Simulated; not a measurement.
## YCoO2 in a distorted infinite layer structure: does it carry moments?

Several magnetic starts are tried on YCoO2 in a distorted infinite layer structure.

Main program and level: unnamed code; PBE with U = 2.8 eV on Co d, ortho-atomic projectors; plane waves, U on orthogonalised atomic orbitals unless named otherwise, collinear spin, no spin–orbit coupling.

In doubt: warnings of the run leave room for a lower electronic state (in some of the runs), so energies may not be the lowest and differences between runs may mislead.

### 1. Starting point

It takes space group Pmmm (No. 47, orthorhombic). The conventional cell has a = 3.135 Å, b = 3.761 Å, c = 3.772 Å, α = 90.00°, β = 90.00°, γ = 90.00°. Nearest to Y lie 8 O at 2.45 Å. Co has 4 O at 1.88 to 1.89 Å nearest. Nearest to O lie 2 Co at 1.89 Å and 4 Y at 2.45 Å. Nearest to O lie 2 Co at 1.88 Å and 4 Y at 2.45 Å. infinite layer prototype, lattice guessed from radii. Farther neighbours and most contacts between anions are not listed.

This cell was built for the study (infinite layer prototype, lattice guessed from radii), not taken from an experiment; the compound need not form in this structure.

The cell was relaxed beforehand under PBEsol with U = 3.5 eV on Co d, ortho-atomic projectors, from parallel moments.

### 2. A first run with parallel moments

One run in the crystal's own cell, under PBE with U = 2.8 eV on Co d, ortho-atomic projectors, shows which elements keep a moment. Transition or f elements with 0.3 μB or more enter the spin model; moments induced on other atoms do not.

File input.yaml:

```yaml
crystal:
  lattice:
    - [3.771653314, 7.0e-09, 0.0]
    - [-7.0e-09, 3.760674766, 8.2e-08]
    - [0.0, -6.9e-08, 3.134586295]
  atoms:
    - { symbol: "Y", position: [0.5, 0.5, 0.5] }
    - { symbol: Co, position: [0.0, 0.0, 0.0], spin: 3.0 }
    - { symbol: O, position: [0.5, 0.0, 0.0] }
    - { symbol: O, position: [0.0, 0.5, 0.0] }
magnetization:
  spin_polarized: true
kpoints:
  mp_grid: { grid: [7, 7, 8] }
hamiltonian:
  xc: pbe
  hubbard:
    sites: [{ species: Co, l: d, u_eff: 2.8 }]
    projectors: ortho-atomic
scf:
  occupations: { method: fermi_dirac, width: 0.05 }
output:
  eigenvalues: true
```

The run is started by

```
$ dft run input.yaml --threads 4 --pin off --max-ram 8192MiB --backend cpu --events-out ev --progress --plain --runs-dir out
```

Numbers of over 12 decimals in the logs are rounded to 6 here.

What it wrote:

```text
Engine: dft, aarch64-unknown-linux-gnu
Pseudopotentials: kind: paw
Pseudopotential: Y, paw, valence charge 11, recommended cutoff 420 eV (normal), Y.paw
Pseudopotential: Co, paw, valence charge 17, recommended cutoff 420 eV (normal), Co.paw
Pseudopotential: O, paw, valence charge 6, recommended cutoff 420 eV (normal), O.paw
Functional definition: PBE
  parameter kappa = 0.804
  parameter beta = 0.066725
  exchange = pbe_x(kappa = kappa, mu = beta*pi^2/3)
  correlation = pbe_c(beta = beta)
Crystal: 4 atoms, lattice volume = 44.461 Å³
Basis set: ecut = 420 eV, 859 PW (Γ)
Bands: 26, of which v1, the nominal top of the filled ones, is band 20 counted from 1 (19 counted from 0)
Symmetry: 8 space group operations
Space group: Pmmm (ITA 47), of the structure as read, at distance tolerance 3.5e-5 Å
Magnetic group: BNS 47.249 (UNI 347), of the structure as read, at distance tolerance 3.5e-5 Å
k-points: 80 of 392
Non-local potential: Y, projectors of the file, l = 0: 3, l = 1: 2, l = 2: 2, l = 3: 1
Non-local potential: Co, projectors of the file, l = 0: 3, l = 1: 2, l = 2: 3, l = 3: 1
Non-local potential: O, projectors of the file, l = 0: 2, l = 1: 2, l = 2: 1
PAW form: soft (Blöchl's): semilocal exchange-correlation on the pseudo side does not see the compensation charge
PAW one-centre angular grid: Y, 590 points (default); XC on 64 Gauss nodes
PAW one-centre angular grid: Co, 590 points (default); XC on 64 Gauss nodes
PAW one-centre angular grid: O, 110 points (default); XC on 64 Gauss nodes
Initial density: superposition of atomic densities (chi_scale 0.1, normalization cell, long waves kept (reshape's long-wave potential 0.00 eV rms))
Starting moments: Σ|m| = 3 μB on 1 of 4 sites
Initial wavefunctions: pseudopotential atomic-orbital guess
Functional: x = pbe(κ = 0.804, μ = 0.219515), c = pbe(β = 0.066725)
SCF iter   1: F=—  HF=-10112.247286 eV  |F-HF|=—  |Δ(HF+E_count)|=         —  Δρ=2.09e-1 (↑4.19e-2 ↓2.09e-1)  dr2=1.80e1  dr2_m=3.97e0  M=1.366 μB ∫|m|=1.530 μB  β_m=0.30  ethr=3.10e-3  ⟨swp⟩=5.3  Hψ=15000  notcnv=0
preconditioner: auto → Kerker (q_TF=auto, 2.681 Å⁻¹)  [metal: Δε(μ)=0.010 eV  Ē_g=13.827 eV  σ=0.050 eV  W_gap=0.05  n_scr=18 (ndim 8)  ℏωp=30.5 eV  f_vac=0.000  D(μ)=2.82/eV (n_scr^D=30)]
spin=Collinear: Kerker preconditioning applied to the charge; magnetization (m = ρ↑ − ρ↓) channel mixes plain (no charge-response kernel on spin).
SCF iter   2: F=—  HF=-10110.605770 eV  |F-HF|=—  |Δ(HF+E_count)|=    1.64e0  Δρ=4.87e-2 (↑4.87e-2 ↓4.01e-2)  dr2=4.77e-1  dr2_m=5.05e-1  M=1.731 μB ∫|m|=2.014 μB  β_m=0.30  ethr=3.10e-3  ⟨swp⟩=2.8  Hψ=9715  notcnv=0  defer=165
[...]
an SCF from an earlier converged SCF that another search, or another magnetic order, replaced, along what its orbitals showed of its open shells (or to have them read), with 4 of the crystal's symmetry operations given up (116 k-points in place of 80), reached no lower state that the run goes on to. This is no proof of a minimum
Symmetry: 1 space group operations
k-points: 197 of 392 (time reversal used)
[...]
spin=Collinear: Kerker preconditioning applied to the charge; magnetization (m = ρ↑ − ρ↓) channel mixes plain (no charge-response kernel on spin).
[...]
an SCF from ferromagnetic starting moments (0.00, 3.00, 0.00, 0.00 Bohr magnetons, atom by atom) was given up at its iteration 17, 7.99 meV above the state that the run had reached, since its moments had collapsed: that state stands; the SCF set out from the atoms and, under a Hubbard term, can stand on another filling of the shells than the run's state, so that by this SCF it is not known whether that order lies lower
SCF converged after 2 iterations
Stability not told: the SCF's own minimisation came to no verdict on its close; the lowest value that the minimisation read is 1.1e-2 (residual 2.0e-4): no lower mode is shown, and none is ruled out
Magnetization: 0.0584 μB (20.0292 up, 19.9708 down)
Absolute magnetization: 0.4725 μB (∫|ρ↑−ρ↓|, with the PAW one-centre terms)
Spin contamination: 0.1495 ħ² per cell (⟨S²⟩ above its minimum at these occupations)
Per-site moments (μB) at R_I (Å): [(-0.0024187, 1.009747), (0.081514, 0.775639), (-0.00907508, 0.777903), (0.00152662, 0.775639)]
Free energy (F): -10111.421185 eV
Harris-Foulkes:  -10111.421185 eV  (|F-HF|=4.33e-10)
Internal energy: -10111.417715 eV  (E = F + TS)
E sigma→0 (E₀):  -10111.419450 eV
Entropy (-TS):   -0.003470 eV (-0.867 meV/atom)
Fermi energy:    15.472600 eV
--- Per-component energies (eV) ---
  E_band       = -310.696416
  E_kinetic    = 1114.316177
  E_local      = -4618.323856  (includes V_loc(G=0)·N_el)
  E_nonlocal   = 610.401540
  E_hartree    = 1904.179492
  E_xc         = -481.609278
  E_vxc        = -595.058360  (∫ρ·V_xc dr)
  E_hubbard    = 1.274150  (on-site DFT+U / exact-exchange correction)
  E_vhub       = -8.433059  (the Hubbard potential's part of the band-sum identity)
  E_paw        = -4662.186215  (= ΣΔE_a)
  E_vpaw       = -621.964707  (= ΣTr[D̂ρ^β])
  E_aug_tail   = 0.004937  (compensation charges beyond the density's cutoff)
  E_ewald      = -3979.474662
  E_smearing   = -0.003470  (= −TS)
  E_closure    = 0.000000  (closes the sum)
  Σ components = -10111.421185   (vs F -10111.421185, Δ=0.00e0)
--- Band table (eV; the first three rows and the last of 232) ---
  k-point 0 ↑: bands = [... 16 lower, 11.9534, 12.1409, 13.2842, 13.4415, 15.0804, 15.8385, 17.8153, 17.9229, ... 2 higher]
  k-point 1 ↑: bands = [... 16 lower, 12.1780, 12.6746, 13.2353, 13.3852, 15.4989, 15.8857, 18.1284, 18.4634, ... 2 higher]
  k-point 2 ↑: bands = [... 16 lower, 12.2692, 13.0904, 13.2253, 13.6877, 15.8772, 16.6804, 18.9402, 19.0710, ... 2 higher]
  k-point 115 ↓: bands = [... 16 lower, 12.9333, 13.9943, 14.6924, 14.7529, 17.9720, 18.7327, 19.0217, 20.3192, ... 2 higher]
Occupation matrices written to <dir>
```

Wall time 3.4 min (4 threads of Arm Neoverse V1, shared host); peak memory 1.5 GiB.

In the SCF lines HF is the Harris–Foulkes energy and dr2 the Hartree energy of the density residual, in eV; the loop may stop once dr2 is under the threshold and the program's other checks hold. Hψ counts applications of the Hamiltonian.

Spin moment in the sphere by atom:

```
atom  spin moment in the sphere (μB)
  Y1                         -0.0024
 Co2                          0.0815
  O3                         -0.0091
  O4                          0.0015
```

The run ends weakly magnetic; no element reaches 0.3 μB.

### 3. Parallel start

The parallel start is run again with a narrower occupation width, which is kinder to small moments.

Changes to input.yaml since step 2:

```diff
@@ -20,3 +20,3 @@
 scf:
-  occupations: { method: fermi_dirac, width: 0.05 }
+  occupations: { method: fermi_dirac, width: 0.04 }
 output:
```

What it wrote:

```text
[...]
Crystal: 4 atoms, lattice volume = 44.461 Å³
Basis set: ecut = 420 eV, 859 PW (Γ)
Bands: 26, of which v1, the nominal top of the filled ones, is band 20 counted from 1 (19 counted from 0)
[... 1 set-up line left out ...]
[...]
k-points: 80 of 392
[...]
Starting moments: Σ|m| = 3 μB on 1 of 4 sites
[...]
SCF iter   1: F=—  HF=-10112.243138 eV  |F-HF|=—  |Δ(HF+E_count)|=         —  Δρ=2.09e-1 (↑4.19e-2 ↓2.09e-1)  dr2=1.81e1  dr2_m=3.97e0  M=1.367 μB ∫|m|=1.531 μB  β_m=0.30  ethr=3.10e-3  ⟨swp⟩=5.4  Hψ=15036  notcnv=0
[...]
SCF iter  62: F=-10111.419046 eV  HF=-10111.419046 eV  |F-HF|=9.59e-10  |Δ(HF+E_count)|=   9.46e-9  Δρ=1.47e-6 (↑7.66e-7 ↓1.47e-6)  dr2=1.85e-9  dr2_m=1.60e-10  M=0.080 μB ∫|m|=0.322 μB  ethr=3.07e-11  ⟨swp⟩=5.2  Hψ=14957  notcnv=0
SCF 1 converged in 62 iterations: F = -10111.419046 eV  dr2 = 1.85e-9
[...]
Symmetry: 4 space group operations
k-points: 116 of 392
[...]
SCF 2 converged in 9 iterations: F = -10111.420554 eV  dr2 = 2.38e-10
[...]
SCF 3 converged in 2 iterations: F = -10111.420554 eV  dr2 = 3.94e-11
Symmetry: 2 space group operations
k-points: 197 of 392
[...]
Starting moments: Σ|m| = 4 μB on 2 of 4 sites
[...]
SCF 4 converged in 46 iterations: F = -10111.412312 eV  dr2 = 1.23e-10
[...]
SCF 5 converged in 2 iterations: F = -10111.419048 eV  dr2 = 2.24e-8
[...]
[... 1 set-up line left out ...]
k-points: 197 of 392 (time reversal used)
[...]
SCF converged after 2 iterations
[...]
Magnetization: 0.0578 μB (20.0289 up, 19.9711 down)
Absolute magnetization: 0.4721 μB (∫|ρ↑−ρ↓|, with the PAW one-centre terms)
[...]
Per-site moments (μB) at R_I (Å): [(-0.00254495, 1.009747), (0.080962, 0.775639), (-0.00906168, 0.777903), (0.00160369, 0.775639)]
Free energy (F): -10111.420554 eV
[...]
Internal energy: -10111.418280 eV  (E = F + TS)
E sigma→0 (E₀):  -10111.419417 eV
Entropy (-TS):   -0.002274 eV (-0.568 meV/atom)
Fermi energy:    15.474148 eV
[...]
--- Band table (eV; the first three rows and the last of 232) ---
  k-point 0 ↑: bands = [... 16 lower, 11.9542, 12.1417, 13.2852, 13.4424, 15.0810, 15.8396, 17.8161, 17.9229, ... 2 higher]
  k-point 1 ↑: bands = [... 16 lower, 12.1788, 12.6754, 13.2363, 13.3861, 15.4993, 15.8871, 18.1291, 18.4634, ... 2 higher]
  k-point 2 ↑: bands = [... 16 lower, 12.2700, 13.0914, 13.2262, 13.6888, 15.8782, 16.6812, 18.9400, 19.0714, ... 2 higher]
  k-point 115 ↓: bands = [... 16 lower, 12.9329, 13.9946, 14.6929, 14.7536, 17.9713, 18.7322, 19.0221, 20.3189, ... 2 higher]
Occupation matrices written to <dir>
```

It took 2.8 min on 4 threads; peak memory 1.5 GiB; 11 min of CPU time.

Spin moment in the sphere by atom:

```csv
atom,spin moment in the sphere (μB)
Y1,-0.0025
Co2,0.0810
O3,-0.0091
O4,0.0016
```

The run ends weakly magnetic.

### 4. Compensated q=(1/2,1/2,0) +− start

Some crystals lose a parallel moment but keep an opposed one, so this pattern is tried.

input.yaml, the sections that differ from step 3:

```yaml
crystal:
  lattice:
    - [7.543306628, 1.4e-08, 0.0]
    - [3.771653307, 3.760674773, 8.2e-08]
    - [0.0, -6.9e-08, 3.134586295]
  atoms:
    - { symbol: "Y", position: [0.0, 0.5, 0.5] }
    - { symbol: "Y", position: [0.5, 0.5, 0.5] }
    - { symbol: Co, position: [0.0, 0.0, 0.0], spin: 3.0 }
    - { symbol: Co, position: [0.5, 0.0, 0.0], spin: -3.0 }
    - { symbol: O, position: [0.25, 0.0, 0.0] }
    - { symbol: O, position: [0.75, 0.0, 0.0] }
    - { symbol: O, position: [0.75, 0.5, 0.0] }
    - { symbol: O, position: [0.25, 0.5, 0.0] }
output:
  eigenvalues: true
  write_density: true
  write_potential: true
  elf: true
  volumetric_format: npy
# magnetization, kpoints, hamiltonian, scf: as in step 3
```

What it wrote:

```text
[... 10 set-up lines left out ...]
Crystal: 8 atoms, lattice volume = 88.922 Å³
[...]
SCF 3 converged in 2 iterations: F = -20222.196505 eV  dr2 = 5.32e-9
[... 1 set-up line left out ...]
k-points: 197 of 392
the translation (0.5, 0, 0) carries every atom to within crystal.symmetry.tolerance of an atom of its element with the starting moment reversed, but both spin channels are solved: the run starts from a saved state that isn't shown to keep it, or this solve from the single point that its walk made first
[...]
spin=Collinear: Kerker preconditioning applied to the charge; magnetization (m = ρ↑ − ρ↓) channel mixes plain (no charge-response kernel on spin).
[...]
```

Elapsed: 7.3 min, on 4 threads; peak memory 5.4 GiB.

The run was stopped unfinished when the time set aside for it ran out, so what it printed is not taken as a result.

### 5. Compensated q=(0,1/2,1/2) +− start

Some crystals lose a parallel moment but keep an opposed one, so this pattern is tried.

input.yaml, the sections that differ from step 4:

```yaml
crystal:
  lattice:
    - [3.771653314, 7.0e-09, 0.0]
    - [-1.4e-08, 7.521349532, 1.64e-07]
    - [-7.0e-09, 3.760674697, 3.134586377]
  atoms:
    - { symbol: "Y", position: [0.5, 0.0, 0.5] }
    - { symbol: "Y", position: [0.5, 0.5, 0.5] }
    - { symbol: Co, position: [0.0, 0.0, 0.0], spin: 3.0 }
    - { symbol: Co, position: [0.0, 0.5, 0.0], spin: -3.0 }
    - { symbol: O, position: [0.5, 0.0, 0.0] }
    - { symbol: O, position: [0.5, 0.5, 0.0] }
    - { symbol: O, position: [0.0, 0.25, 0.0] }
    - { symbol: O, position: [0.0, 0.75, 0.0] }
kpoints:
  mp_grid: { grid: [7, 8, 8] }
output:
  eigenvalues: true
# magnetization, hamiltonian, scf: as in step 4
```

What it wrote:

```text
[... 10 set-up lines left out ...]
Crystal: 8 atoms, lattice volume = 88.922 Å³
[...]
spin=Collinear: Kerker preconditioning applied to the charge; magnetization (m = ρ↑ − ρ↓) channel mixes plain (no charge-response kernel on spin).
[...]
SCF 3 converged in 10 iterations: F = -20222.915059 eV  dr2 = 8.44e-9
the translation (0, 0.5, 0) carries every atom to within crystal.symmetry.tolerance of an atom of its element with the starting moment reversed, but both spin channels are solved: the run starts from a saved state that isn't shown to keep it, or this solve from the single point that its walk made first
```

The job ended after 6.4 min (4 threads; peak memory 3.6 GiB).

The run was stopped unfinished when the time set aside for it ran out, so what it printed is not taken as a result.

### 6. Summary of results

```yaml
start_parallel: weakly magnetic, largest moment 0.081 μB, 0.0 meV an atom
```

What this shows: YCoO2 in a distorted infinite layer structure kept no moment of 0.3 μB in the first parallel run. Of the further starts the lowest ends weakly magnetic, with moments up to 0.08 μB. Moments of this size hang on the mesh and the occupation width. Energies are taken at zero occupation width, and those of different cells carry their own mesh errors. The cell was built from a prototype and relaxed; a distortion that needs a larger cell, or another structure that the compound may prefer, is not captured.

[Logs and program files are shortened in this print: banners, set-up blocks, solver, clock and traceback lines can be left out without a mark of their own.]

[Logs are printed without paths, hosts, clocks, repeated set-up lines and the standing remarks that a program may print on its own settings, such as how far it seeks lower states.]

[Hosts, paths, dates, database ids (printed as entryN), source tags and the programs' standing remarks are cut or masked in the printed files.]

[Where a cell is said to come from a database of computed structures, the database is the Materials Project.]
